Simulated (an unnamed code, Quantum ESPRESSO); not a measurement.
# Ballistic transmission: Sn chain with a S atom on top of one atom, part 2 of 4

Aim: the zero-bias transmission with pwcond for this junction: Sn chain with a S atom on top of one atom.

Quantum ESPRESSO 7.5; plane-wave DFT, PBE, GBRV ultrasoft pseudopotentials; cross-check by the unnamed code with PAW datasets.

So far. Step 2 (Ground state): The run needed 22 iterations to bring the estimated error under 1e-07 Ry; the largest force on any atom, held or free, is 2.60 eV/Å.

## 3. The open system

Level of this step: transmission by pwcond, lead and junction from one cell; plane-wave DFT, PBE, GBRV ultrasoft pseudopotentials (Quantum ESPRESSO).

prefixt takes both regions from one run: the lead from 0 to bdl, the scattering region from bdl to bds (units of alat). ikind = 1 puts the same lead on both sides. The program's T_tot counts both spins in a run without spin; the tables below give T per spin.

Contents of cond.in:

```
&inputcond
  outdir = './out'
  prefixt = 'scf'
  tran_file = 'cond.dat'
  bdl = 0.7333333333
  bds = 4.0333333333
  ikind = 1
  ewind = 4.0
  epsproj = 1e-05
  nz1 = 7
  energy0 = 2.0
  denergy = -0.1
/
1
  0.00000000 0.00000000 1.00000000
41
```

Command:

```bash
$ OMP_NUM_THREADS=1 mpirun -n 2 pwcond.x -in cond.in > cond.out
```

Log:

```text
[banner, memory and clock lines left out]
Program PWCOND v.7.5 starts

          URL

     ./out/scf.save/

     IMPORTANT: XC functional enforced from input :
     Exchange-correlation= PBE
                           (   1   4   3   4   0   0   0)
     Any further DFT definition will be discarded
     Please, verify this is what you really want

     negative rho (up, down):  4.913E-06 0.000E+00
     Reading collected, re-writing distributed wavefunctions

===== INPUT FILE containing all the regions =====

     GEOMETRY:

     lattice parameter (alat)  =      14.1729  a.u.
     the volume                =   11482.7129 (a.u.)^3
     the cross section         =     200.8724 (a.u.)^2
     l of the unit cell        =       4.0333 (alat)
     number of atoms/cell      =           12
     number of atomic types    =            2

     crystal axes: (cart. coord. in units of alat)
               a(1) = (  1.0000  0.0000  0.0000 )
               a(2) = (  0.0000  1.0000  0.0000 )
               a(3) = (  0.0000  0.0000  4.0333 )

   Cartesian axes

     site n.     atom                  positions (alat units)
          1        Sn     tau(  1)=(  0.5000  0.5000  4.0333  )
          2        Sn     tau(  2)=(  0.5000  0.5000  0.3667  )
          3        Sn     tau(  3)=(  0.5000  0.5000  0.7333  )
          4        Sn     tau(  4)=(  0.5000  0.5000  1.1000  )
          5        Sn     tau(  5)=(  0.5000  0.5000  1.4667  )
          6        Sn     tau(  6)=(  0.5000  0.5000  1.8333  )
          7        S      tau(  7)=(  0.7959  0.5000  1.8333  )
          8        Sn     tau(  8)=(  0.5000  0.5000  2.2000  )
          9        Sn     tau(  9)=(  0.5000  0.5000  2.5667  )
         10        Sn     tau( 10)=(  0.5000  0.5000  2.9333  )
         11        Sn     tau( 11)=(  0.5000  0.5000  3.3000  )
         12        Sn     tau( 12)=(  0.5000  0.5000  3.6667  )

     nr1s                      =           54
     nr2s                      =           54
     nr3s                      =          216
     nr1sx                     =           54
     nr2sx                     =           54
     nr3sx                     =          216
     nr1                       =           60
     nr2                       =           60
     nr3                       =          240
     nr1x                      =           60
     nr2x                      =           60
     nr3x                      =          240

 _______________________________
  Radii of nonlocal spheres:

     type       ibeta     ang. mom.          radius (alat units)
       Sn         1         0                    0.1476
       Sn         2         0                    0.1476
       Sn         3         1                    0.1476
       Sn         4         1                    0.1476
       Sn         5         2                    0.1476
       Sn         6         2                    0.1476
       S          1         0                    0.1064
       S          2         0                    0.1064
       S          3         1                    0.1064
       S          4         1                    0.1064
       S          5         2                    0.1064
       S          6         2                    0.1064
----- General information -----

--- T calc. with identical leads (ikind=1) ---

     nrx                       =           54
     nry                       =           54
     nz1                       =            7

     energy0               =         2.0E+00
     denergy               =        -1.0E-01
     nenergy               =         41
     ecut2d                =         3.4E+01
     ewind                 =         4.0E+00
     epsproj               =         1.0E-05

     number of k_|| points=    1
                       cryst. coord.
        k(    1) = (   0.0000000   0.0000000), wk =   1.0000000
----- Information about left/right lead -----

     nocros                   =           18
     noins                    =           18
     norb                     =           54
     norbf                    =          198
     nrz                      =           39

      iorb      type   ibeta   ang. mom.   m       position (alat)
        1        1       1        0        1   taunew(   1)=(  0.5000  0.5000  0.0000)
        2        1       2        0        1   taunew(   2)=(  0.5000  0.5000  0.0000)
        3        1       3        1        1   taunew(   3)=(  0.5000  0.5000  0.0000)
        4        1       3        1        2   taunew(   4)=(  0.5000  0.5000  0.0000)
        5        1       3        1        3   taunew(   5)=(  0.5000  0.5000  0.0000)
        6        1       4        1        1   taunew(   6)=(  0.5000  0.5000  0.0000)
        7        1       4        1        2   taunew(   7)=(  0.5000  0.5000  0.0000)
        8        1       4        1        3   taunew(   8)=(  0.5000  0.5000  0.0000)
        9        1       5        2        1   taunew(   9)=(  0.5000  0.5000  0.0000)
       10        1       5        2        2   taunew(  10)=(  0.5000  0.5000  0.0000)
       11        1       5        2        3   taunew(  11)=(  0.5000  0.5000  0.0000)
       12        1       5        2        4   taunew(  12)=(  0.5000  0.5000  0.0000)
       13        1       5        2        5   taunew(  13)=(  0.5000  0.5000  0.0000)
       14        1       6        2        1   taunew(  14)=(  0.5000  0.5000  0.0000)
       15        1       6        2        2   taunew(  15)=(  0.5000  0.5000  0.0000)
       16        1       6        2        3   taunew(  16)=(  0.5000  0.5000  0.0000)
       17        1       6        2        4   taunew(  17)=(  0.5000  0.5000  0.0000)
       18        1       6        2        5   taunew(  18)=(  0.5000  0.5000  0.0000)
       19        1       1        0        1   taunew(  19)=(  0.5000  0.5000  0.3667)
       20        1       2        0        1   taunew(  20)=(  0.5000  0.5000  0.3667)
       21        1       3        1        1   taunew(  21)=(  0.5000  0.5000  0.3667)
       22        1       3        1        2   taunew(  22)=(  0.5000  0.5000  0.3667)
       23        1       3        1        3   taunew(  23)=(  0.5000  0.5000  0.3667)
       24        1       4        1        1   taunew(  24)=(  0.5000  0.5000  0.3667)
       25        1       4        1        2   taunew(  25)=(  0.5000  0.5000  0.3667)
       26        1       4        1        3   taunew(  26)=(  0.5000  0.5000  0.3667)
       27        1       5        2        1   taunew(  27)=(  0.5000  0.5000  0.3667)
       28        1       5        2        2   taunew(  28)=(  0.5000  0.5000  0.3667)
       29        1       5        2        3   taunew(  29)=(  0.5000  0.5000  0.3667)
[...]
184        1       3        1        2   taunew( 184)=(  0.5000  0.5000  3.3000)
      185        1       3        1        3   taunew( 185)=(  0.5000  0.5000  3.3000)
      186        1       4        1        1   taunew( 186)=(  0.5000  0.5000  3.3000)
      187        1       4        1        2   taunew( 187)=(  0.5000  0.5000  3.3000)
      188        1       4        1        3   taunew( 188)=(  0.5000  0.5000  3.3000)
      189        1       5        2        1   taunew( 189)=(  0.5000  0.5000  3.3000)
      190        1       5        2        2   taunew( 190)=(  0.5000  0.5000  3.3000)
      191        1       5        2        3   taunew( 191)=(  0.5000  0.5000  3.3000)
      192        1       5        2        4   taunew( 192)=(  0.5000  0.5000  3.3000)
      193        1       5        2        5   taunew( 193)=(  0.5000  0.5000  3.3000)
      194        1       6        2        1   taunew( 194)=(  0.5000  0.5000  3.3000)
      195        1       6        2        2   taunew( 195)=(  0.5000  0.5000  3.3000)
      196        1       6        2        3   taunew( 196)=(  0.5000  0.5000  3.3000)
      197        1       6        2        4   taunew( 197)=(  0.5000  0.5000  3.3000)
      198        1       6        2        5   taunew( 198)=(  0.5000  0.5000  3.3000)
 ngper, shell number =          545          70
 ngper, n2d =          545         193
---  E-Ef =    2.0000000  k =    0.0000000   0.0000000
---  ie =          1  ik =          1
 Nchannels of the left tip =            3
 Right moving states:
   k1(2pi/a)   k2(2pi/a)   E-Ef (eV)
  -0.2564198   0.0000307   2.0000000
  -0.2592606   0.0000360   2.0000000
   0.3684096   0.0000230   2.0000000
 Left moving states:
   k1(2pi/a)   k2(2pi/a)   E-Ef (eV)
   0.2564198   0.0000307   2.0000000
   0.2592606   0.0000360   2.0000000
  -0.3684096   0.0000230   2.0000000

 to transmit
 Band j to band i transmissions and reflections:
    j         i     |T_ij|^2    |R_ij|^2

    1 -->     1     0.01846     0.84332
    1 -->     2     0.00000     0.00000
    1 -->     3     0.08125     0.05696
   Total T_j, R_j =    0.09971  0.90029

    2 -->     1     0.00000     0.00000
    2 -->     2     0.97073     0.02927
    2 -->     3     0.00000     0.00000
   Total T_j, R_j =    0.97073  0.02927

    3 -->     1     0.07893     0.05696
    3 -->     2     0.00000     0.00000
    3 -->     3     0.85888     0.00523
   Total T_j, R_j =    0.93780  0.06220

E-Ef(ev), T(x2 spins) =    2.0000000   4.0164839
---  E-Ef =    1.9000000  k =    0.0000000   0.0000000
---  ie =          2  ik =          1
 Nchannels of the left tip =            3
 Right moving states:
   k1(2pi/a)   k2(2pi/a)   E-Ef (eV)
  -0.2718125   0.0000310   1.9000000
  -0.2746450   0.0000364   1.9000000
   0.3617865   0.0000230   1.9000000
 Left moving states:
   k1(2pi/a)   k2(2pi/a)   E-Ef (eV)
   0.2718125   0.0000310   1.9000000
   0.2746450   0.0000364   1.9000000
  -0.3617865   0.0000230   1.9000000

 to transmit
 Band j to band i transmissions and reflections:
    j         i     |T_ij|^2    |R_ij|^2

    1 -->     1     0.01945     0.83816
    1 -->     2     0.00000     0.00000
    1 -->     3     0.08447     0.05791
   Total T_j, R_j =    0.10392  0.89608

    2 -->     1     0.00000     0.00000
    2 -->     2     0.96010     0.03990
    2 -->     3     0.00000     0.00000
   Total T_j, R_j =    0.96010  0.03990

    3 -->     1     0.08200     0.05792
    3 -->     2     0.00000     0.00000
    3 -->     3     0.85463     0.00545
   Total T_j, R_j =    0.93663  0.06337

E-Ef(ev), T(x2 spins) =    1.9000000   4.0013103
---  E-Ef =    1.8000000  k =    0.0000000   0.0000000
---  ie =          3  ik =          1
 Nchannels of the left tip =            3
 Right moving states:
   k1(2pi/a)   k2(2pi/a)   E-Ef (eV)
  -0.2872356   0.0000313   1.8000000
  -0.2900684   0.0000367   1.8000000
   0.3551404   0.0000230   1.8000000
 Left moving states:
   k1(2pi/a)   k2(2pi/a)   E-Ef (eV)
   0.2872356   0.0000313   1.8000000
   0.2900684   0.0000367   1.8000000
  -0.3551404   0.0000230   1.8000000

 to transmit
 Band j to band i transmissions and reflections:
    j         i     |T_ij|^2    |R_ij|^2

    1 -->     1     0.02050     0.83357
    1 -->     2     0.00000     0.00000
    1 -->     3     0.08742     0.05852
   Total T_j, R_j =    0.10792  0.89208

    2 -->     1     0.00000     0.00000
    2 -->     2     0.94724     0.05276
    2 -->     3     0.00000     0.00000
   Total T_j, R_j =    0.94724  0.05276

    3 -->     1     0.08578     0.05852
    3 -->     2     0.00000     0.00000
    3 -->     3     0.85014     0.00556
   Total T_j, R_j =    0.93592  0.06408

E-Ef(ev), T(x2 spins) =    1.8000000   3.9821432
[... further energies and points left out ...]
---  E-Ef =   -1.8000000  k =    0.0000000   0.0000000
---  ie =         39  ik =          1
 Nchannels of the left tip =            1
 Right moving states:
   k1(2pi/a)   k2(2pi/a)   E-Ef (eV)
   0.0915319   0.0000222  -1.8000000
 Left moving states:
   k1(2pi/a)   k2(2pi/a)   E-Ef (eV)
  -0.0915319   0.0000222  -1.8000000

 to transmit
 Band j to band i transmissions and reflections:
    j         i     |T_ij|^2    |R_ij|^2

    1 -->     1     0.15769     0.84231
   Total T_j, R_j =    0.15769  0.84231

E-Ef(ev), T(x2 spins) =   -1.8000000   0.3153770
---  E-Ef =   -1.9000000  k =    0.0000000   0.0000000
---  ie =         40  ik =          1
 Nchannels of the left tip =            1
 Right moving states:
   k1(2pi/a)   k2(2pi/a)   E-Ef (eV)
   0.0830525   0.0000222  -1.9000000
 Left moving states:
   k1(2pi/a)   k2(2pi/a)   E-Ef (eV)
  -0.0830525   0.0000222  -1.9000000

 to transmit
 Band j to band i transmissions and reflections:
    j         i     |T_ij|^2    |R_ij|^2

    1 -->     1     0.19729     0.80271
   Total T_j, R_j =    0.19729  0.80271

E-Ef(ev), T(x2 spins) =   -1.9000000   0.3945879
---  E-Ef =   -2.0000000  k =    0.0000000   0.0000000
---  ie =         41  ik =          1
 Nchannels of the left tip =            1
 Right moving states:
   k1(2pi/a)   k2(2pi/a)   E-Ef (eV)
   0.0744193   0.0000221  -2.0000000
 Left moving states:
   k1(2pi/a)   k2(2pi/a)   E-Ef (eV)
  -0.0744193   0.0000221  -2.0000000

 to transmit
 Band j to band i transmissions and reflections:
    j         i     |T_ij|^2    |R_ij|^2

    1 -->     1     0.19683     0.80317
   Total T_j, R_j =    0.19683  0.80317

E-Ef(ev), T(x2 spins) =   -2.0000000   0.3936667
   T_tot     2.00000      0.40165E+01
   T_tot     1.90000      0.40013E+01
   T_tot     1.80000      0.39821E+01
   T_tot     1.70000      0.39592E+01
   T_tot     1.60000      0.39318E+01
   T_tot     1.50000      0.31939E+01
   T_tot     1.40000      0.38520E+01
   T_tot     1.30000      0.37897E+01
   T_tot     1.20000      0.37046E+01
   T_tot     1.10000      0.35970E+01
   T_tot     1.00000      0.34751E+01
   T_tot     0.90000      0.33538E+01
   T_tot     0.80000      0.32498E+01
   T_tot     0.70000      0.31770E+01
   T_tot     0.60000      0.30996E+01
   T_tot     0.50000      0.28595E+01
   T_tot     0.40000      0.29893E+01
   T_tot     0.30000      0.30021E+01
   T_tot     0.20000      0.29791E+01
   T_tot     0.10000      0.29055E+01
   T_tot    -0.00000      0.27776E+01
   T_tot    -0.10000      0.26227E+01
   T_tot    -0.20000      0.24759E+01
   T_tot    -0.30000      0.23530E+01
   T_tot    -0.40000      0.22565E+01
   T_tot    -0.50000      0.21861E+01
   T_tot    -0.60000      0.21325E+01
   T_tot    -0.70000      0.20681E+01
   T_tot    -0.80000      0.19379E+01
   T_tot    -0.90000      0.18042E+01
   T_tot    -1.00000      0.16889E+01
   T_tot    -1.10000      0.15065E+01
   T_tot    -1.20000      0.12151E+01
   T_tot    -1.30000      0.79139E+00
   T_tot    -1.40000      0.32129E+00
   T_tot    -1.50000      0.32052E-01
   T_tot    -1.60000      0.28727E-01
   T_tot    -1.70000      0.17279E+00
   T_tot    -1.80000      0.31538E+00
   T_tot    -1.90000      0.39459E+00
   T_tot    -2.00000      0.39367E+00

Note: The following floating-point exceptions are signalling: IEEE_UNDERFLOW_FLAG
Note: The following floating-point exceptions are signalling: IEEE_UNDERFLOW_FLAG
```

This step gave:

```
lead channels at the Fermi level, one spin : 3
transmission at the Fermi level, one spin  : 1.389
conductance                                : 1.389 G₀
```

Per spin. The open channels by energy, zero at the Fermi level:

```
energy (eV)  open channels
      -2.00              1
      -1.80              1
      -1.60              1
      -1.40              1
      -1.20              1
      -1.00              1
      -0.90              1
      -0.70              3
      -0.50              3
      -0.30              3
      -0.10              3
       0.00              3
       0.10              3
       0.30              3
       0.50              3
       0.70              3
       0.90              3
       1.00              3
       1.20              3
       1.40              3
       1.60              3
       1.80              3
       2.00              3
```

Per spin. The transmission by energy, zero at the Fermi level:

energy (eV), transmission and a bar:
```
    -2.00       0.20 ###
    -1.90       0.20 ###
    -1.80       0.16 ##
    -1.70       0.09 #
    -1.60       0.01 
    -1.50       0.02 
    -1.40       0.16 ##
    -1.20       0.61 #########
    -1.10       0.75 ###########
    -1.00       0.84 ############
    -0.90       0.90 #############
    -0.80       0.97 ##############
    -0.70       1.03 ###############
    -0.60       1.07 ################
    -0.50       1.09 ################
    -0.40       1.13 #################
    -0.30       1.18 #################
    -0.20       1.24 ##################
    -0.10       1.31 ####################
     0.00       1.39 #####################
     0.10       1.45 ######################
     0.20       1.49 ######################
     0.30       1.50 ######################
     0.40       1.49 ######################
     0.50       1.43 #####################
     0.60       1.55 #######################
     0.70       1.59 ########################
     0.80       1.62 ########################
     0.90       1.68 #########################
     1.00       1.74 ##########################
     1.10       1.80 ###########################
     1.20       1.85 ############################
     1.40       1.93 #############################
     1.50       1.60 ########################
     1.60       1.97 #############################
     1.70       1.98 ##############################
     1.80       1.99 ##############################
     1.90       2.00 ##############################
     2.00       2.01 ##############################
```

At no point does T exceed the number of channels.

(Continued in part 3 of 4.)

[Logs are printed without paths, hosts, clocks, repeated set-up lines and the standing remarks that a program may print on its own settings, such as how far it seeks lower states.]

[Hosts, paths, dates, database ids (printed as entryN), source tags and the programs' standing remarks are cut or masked in the printed files.]

[Maps of the electrostatic potential energy from the unnamed code leave out the sawtooth potential of an applied field or a dipole correction, so their vacuum need not be flat; planar profiles and work functions include it.]
